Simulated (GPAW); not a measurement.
# A 2-layer slab of Li(110): converging a work function, part 2 of 2

How do cutoff, mesh, smearing and the dipole layer change the work function of a 2-layer slab of Li(110)?

GPAW 26.7.0; GPAW, PAW setups; slab in vacuum.

So far, upper work function (eV): 3.37 in steps 2, 3 and 6.

## 9. K mesh 16×16: kpts = [16, 16]

The mesh in the plane samples the bands: a metal's Fermi level needs it dense, and band edges must lie on it.

The input, run.py:

```python
import json
import numpy as np
from ase import Atoms
from gpaw import GPAW, PW

slab = Atoms(
    ['Li', 'Li'],
    positions=[
        [0.00000, 0.00000, 9.00000],
        [2.46780, -0.00000, 11.26562]],
    cell=[[2.4678, -1.745, 0.0], [2.4678, 1.745, 0.0], [0.0, 0.0, 20.4678]],
    pbc=[True, True, False])

slab.calc = GPAW(mode=PW(400), xc='PBE', kpts={'size': (16, 16, 1), 'gamma': True},
                 occupations={'name': 'fermi-dirac', 'width': 0.1}, nbands='300%',
                 convergence={'density': 1e-05}, maxiter=200,
                 poissonsolver={'dipolelayer': 'xy'},
                 symmetry={'tolerance': 1e-3}, txt='slab.txt')
result = {}
energy = slab.get_potential_energy()
fermi = slab.calc.get_fermi_level()
v = slab.calc.get_electrostatic_potential().mean((0, 1)) - fermi
n = slab.calc.get_pseudo_density().mean((0, 1))
L = slab.cell[2, 2]
z = np.arange(len(v)) * L / len(v)
low, high = slab.positions[:, 2].min(), slab.positions[:, 2].max()
below, above = np.interp([low - 6.8, high + 6.8], z, v)
slopes = [np.interp(x, z, np.gradient(v, z)) for x in (low - 6.8, high + 6.8)]
eps = np.array([[slab.calc.get_eigenvalues(k, s) for k in range(len(slab.calc.get_ibz_k_points()))]
                for s in range(slab.calc.get_number_of_spins())]) - fermi
top, bottom = eps[eps < 0].max(), eps[eps > 0].min()
dipole = slab.get_dipole_moment()[2]
print(f'energy {energy:.4f} eV, Fermi level {fermi:.4f} eV, dipole {dipole:.5f} e A')
print(f'potential 6.8 A off the faces, from the Fermi level: lower {below:.4f} eV, upper {above:.4f} eV')
print(f'slope of the potential there: lower {slopes[0]:.5f}, upper {slopes[1]:.5f} eV/A')
print(f'nearest levels on the mesh: {top:.4f} and {bottom:.4f} eV')
print('magnetic moment', round(slab.get_magnetic_moment(), 3))
result.update(energy=energy, fermi=fermi, dipole=dipole, below=below, above=above, slopes=slopes, edges=[top, bottom],
              z=z.tolist(), v=v.tolist(), n=n.tolist(), positions=slab.positions.tolist(),
              forces=slab.get_forces(apply_constraint=False).tolist(), moments=slab.get_magnetic_moments().tolist())
json.dump(result, open('result.json', 'w'))
```

Command:

```console
$ OMP_NUM_THREADS=1 OPENBLAS_NUM_THREADS=1 python run.py
```

Log:

```text
energy -3.2814 eV, Fermi level -2.3717 eV, dipole 0.00003 e A
potential 6.8 A off the faces, from the Fermi level: lower 3.3674 eV, upper 3.3674 eV
slope of the potential there: lower -0.00006, upper 0.00006 eV/A
nearest levels on the mesh: -0.0401 and 0.0028 eV
magnetic moment 0.0
```

Run time: 11 s. Hardware: 1 thread of Intel Xeon Platinum 8488C (Sapphire Rapids), shared host; peak memory 0.18 GiB.

Numbers from this step:

```
dipole along the normal                    : 2.95e-5 e·Å
levels nearest the Fermi level on the mesh : -0.04007, 0.002833 eV from the Fermi level
upper work function                        : 3.367 eV
lower work function                        : 3.367 eV
```

Table of electrostatic potential energy of an electron (without an applied field's), less the Fermi level, planar mean by z:

z (Å), electrostatic potential energy of an electron (without an applied field's), less the Fermi level, planar mean (eV) and a bar from the least value:
```
      0.0       3.37 ##############################
      0.5       3.37 ##############################
      1.0       3.37 ##############################
      1.5       3.37 ##############################
      2.0       3.37 ##############################
      2.5       3.37 ##############################
      3.0       3.37 ##############################
      3.5       3.37 ##############################
      4.0       3.37 ##############################
      4.5       3.36 ##############################
      5.0       3.36 ##############################
      5.5       3.35 ##############################
      6.0       3.31 ##############################
      6.5       3.23 #############################
      7.0       3.00 ############################
      7.5       2.44 ##########################
      8.0       1.23 ####################
      8.5      -1.14 ##########
      9.0      -3.27 
      9.5      -0.65 ############
     10.0       1.40 #####################
     10.5       0.75 ##################
     11.0      -2.24 #####
     11.5      -2.71 ###
     12.0       0.14 ###############
     12.5       1.91 #######################
     13.0       2.76 ###########################
     13.5       3.13 #############################
     14.0       3.28 ##############################
     14.5       3.33 ##############################
     15.0       3.36 ##############################
     15.5       3.36 ##############################
     16.0       3.37 ##############################
     16.5       3.37 ##############################
     17.0       3.37 ##############################
     17.5       3.37 ##############################
     18.0       3.37 ##############################
     18.5       3.37 ##############################
     19.0       3.37 ##############################
     19.5       3.37 ##############################
     20.0       3.37 ##############################
```

The upper face's work function is 3.367 eV, against 3.365 eV in the first plane-wave PBE run at this geometry.

## 10. Scheme Fermi-Dirac, smearing 0.3

Smearing changes the occupations near the Fermi level, and with them the level itself. Smearing helps the SCF of a metal converge, but it blurs occupations at band edges near the Fermi level.

Edit run.py of step 9 so:

```diff
@@ -13,4 +13,4 @@
 
-slab.calc = GPAW(mode=PW(400), xc='PBE', kpts={'size': (16, 16, 1), 'gamma': True},
-                 occupations={'name': 'fermi-dirac', 'width': 0.1}, nbands='300%',
+slab.calc = GPAW(mode=PW(400), xc='PBE', kpts={'size': (11, 11, 1), 'gamma': True},
+                 occupations={'name': 'fermi-dirac', 'width': 0.3}, nbands='300%',
                  convergence={'density': 1e-05}, maxiter=200,
```

Log:

```text
energy -3.2843 eV, Fermi level -2.4367 eV, dipole 0.00003 e A
potential 6.8 A off the faces, from the Fermi level: lower 3.4435 eV, upper 3.4435 eV
slope of the potential there: lower -0.00009, upper 0.00009 eV/A
nearest levels on the mesh: -0.0332 and 0.0381 eV
magnetic moment 0.0
```

It took 8 s on 1 thread; peak memory 0.16 GiB.

This step gave:

```
levels nearest the Fermi level on the mesh : -0.03320, 0.03812 eV from the Fermi level
upper work function                        : 3.443 eV
lower work function                        : 3.444 eV
```

The upper face's work function is 3.443 eV, against 3.365 eV in the first plane-wave PBE run at this geometry.

## 11. All levels side by side

Times are for 1 thread of Intel Xeon Platinum 8488C (Sapphire Rapids), shared host. The series side by side:

```tsv
no.	run	upper work function (eV)	time	memory (GiB)
1	pw	3.365	7.2 s	0.15
2	cutoff 700	3.365	12 s	0.23
3	k mesh 16×16	3.367	11 s	0.18
4	scheme Fermi-Dirac, smearing 0.3	3.443	8 s	0.16
```

## 12. Without the dipole layer

The dipole layer is taken out and the cell repeats along the normal.

Edit run.py of step 10 so:

```diff
@@ -11,8 +11,7 @@
     cell=[[2.4678, -1.745, 0.0], [2.4678, 1.745, 0.0], [0.0, 0.0, 20.4678]],
-    pbc=[True, True, False])
+    pbc=[True, True, True])
 
 slab.calc = GPAW(mode=PW(400), xc='PBE', kpts={'size': (11, 11, 1), 'gamma': True},
-                 occupations={'name': 'fermi-dirac', 'width': 0.3}, nbands='300%',
+                 occupations={'name': 'fermi-dirac', 'width': 0.1}, nbands='300%',
                  convergence={'density': 1e-05}, maxiter=200,
-                 poissonsolver={'dipolelayer': 'xy'},
                  symmetry={'tolerance': 1e-3}, txt='slab.txt')
```

Log:

```text
energy -3.2874 eV, Fermi level -2.3752 eV, dipole 0.00003 e A
potential 6.8 A off the faces, from the Fermi level: lower 3.3651 eV, upper 3.3651 eV
slope of the potential there: lower -0.00006, upper 0.00006 eV/A
nearest levels on the mesh: -0.0679 and 0.0174 eV
magnetic moment 0.0
```

Elapsed: 6.1 s, on 1 thread; peak memory 0.16 GiB.

The run finished with changed settings (dipole = false and pbc_z = true); it serves as a test.

The two runs compared:

```tsv
quantity	this run	sound run	difference
upper work function (eV)	3.3651	3.3651	2.4e-5
lower work function (eV)	3.3651	3.3651	-8.7e-6
```

## 13. Side by side

Results and costs are gathered.

This step: comparison of work functions, dipole and cost (GPAW 26.7.0).

Ladder, by row:

```tsv
step	code	work function, upper (eV)	work function, lower (eV)	dipole (e Å)	wall time (s)	peak memory (GiB)	threads
pw	GPAW	3.365	3.365	2.96e-5	7.15	0.15	1
ecut200	GPAW	3.365	3.365	2.99e-5	4.88	0.12	1
ecut300	GPAW	3.365	3.365	3.11e-5	6.14	0.14	1
ecut700	GPAW	3.365	3.365	3.05e-5	12.27	0.23	1
k4	GPAW	3.45	3.45	2.96e-5	4.05	0.14	1
k7	GPAW	3.34	3.34	2.95e-5	4.7	0.15	1
k16	GPAW	3.367	3.367	2.95e-5	10.56	0.18	1
smear	GPAW	3.443	3.444	2.95e-5	7.96	0.16	1
nodip	GPAW	3.365	3.365	3.04e-5	6.14	0.16	1
```

## 14. A changed run

One more run, with changed settings.

This step: GPAW, PAW setups; slab in vacuum (GPAW 26.7.0).

Edit run.py of step 12 so:

```diff
@@ -3,3 +3,3 @@
 from ase import Atoms
-from gpaw import GPAW, PW
+from gpaw import GPAW
 
@@ -11,7 +11,8 @@
     cell=[[2.4678, -1.745, 0.0], [2.4678, 1.745, 0.0], [0.0, 0.0, 20.4678]],
-    pbc=[True, True, True])
+    pbc=[True, True, False])
 
-slab.calc = GPAW(mode=PW(400), xc='PBE', kpts={'size': (11, 11, 1), 'gamma': True},
+slab.calc = GPAW(mode='fd', h=0.4, xc='PBE', kpts={'size': (11, 11, 1), 'gamma': True},
                  occupations={'name': 'fermi-dirac', 'width': 0.1}, nbands='300%',
-                 convergence={'density': 1e-05}, maxiter=200,
+                 convergence={'density': 1e-05}, maxiter=50,
+                 poissonsolver={'dipolelayer': 'xy'},
                  symmetry={'tolerance': 1e-3}, txt='slab.txt')
```

Log:

```text
energy -3.2708 eV, Fermi level -3.3641 eV, dipole -0.00096 e A
potential 6.8 A off the faces, from the Fermi level: lower 3.3540 eV, upper 3.3742 eV
slope of the potential there: lower -0.00004, upper 0.00004 eV/A
nearest levels on the mesh: -0.0684 and 0.0172 eV
magnetic moment 0.0
```

Run time: 5.6 s. Hardware: 1 thread; peak memory 0.12 GiB.

The run finished. A setting was moved off its sound value on purpose, so it serves as a test and not as the result.

The fault put into the input: a grid far too coarse (mode = "fd" and h = 0.4).

The two runs compared:

```tsv
quantity	this run	sound run	difference
upper work function (eV)	3.3742	3.3651	0.00910
lower work function (eV)	3.3540	3.3651	-0.0111
```

## 15. Summary of results

| Quantity | Value |
| --- | --- |
| work function, both faces | 3.37 eV |
| dipole along the normal | 3.0e-5 e Å, near the numerical noise |

With plane waves and PBE the work function is 3.37 eV on the upper face and 3.37 eV on the lower. The other smearing (Fermi-Dirac of 0.3 eV in place of Fermi-Dirac of 0.1) moves the two faces by 0.078 and 0.078 eV on the same mesh; a mesh is converged only for its smearing. Over the sound runs of the table the upper face's work function spans 3.365 (pw) to 3.443 eV (smear). The slab is only 2.3 Å thick between its outer nuclei, so the values belong to this film more than to the surface of the bulk metal. The in-plane lattice was kept as typed, which isn't the functional's own and leaves some strain; spin-orbit coupling and temperature are left out.

[Logs are printed without paths, hosts, clocks, repeated set-up lines and the standing remarks that a program may print on its own settings, such as how far it seeks lower states.]

[Hosts, paths, dates, database ids (printed as entryN), source tags and the programs' standing remarks are cut or masked in the printed files.]
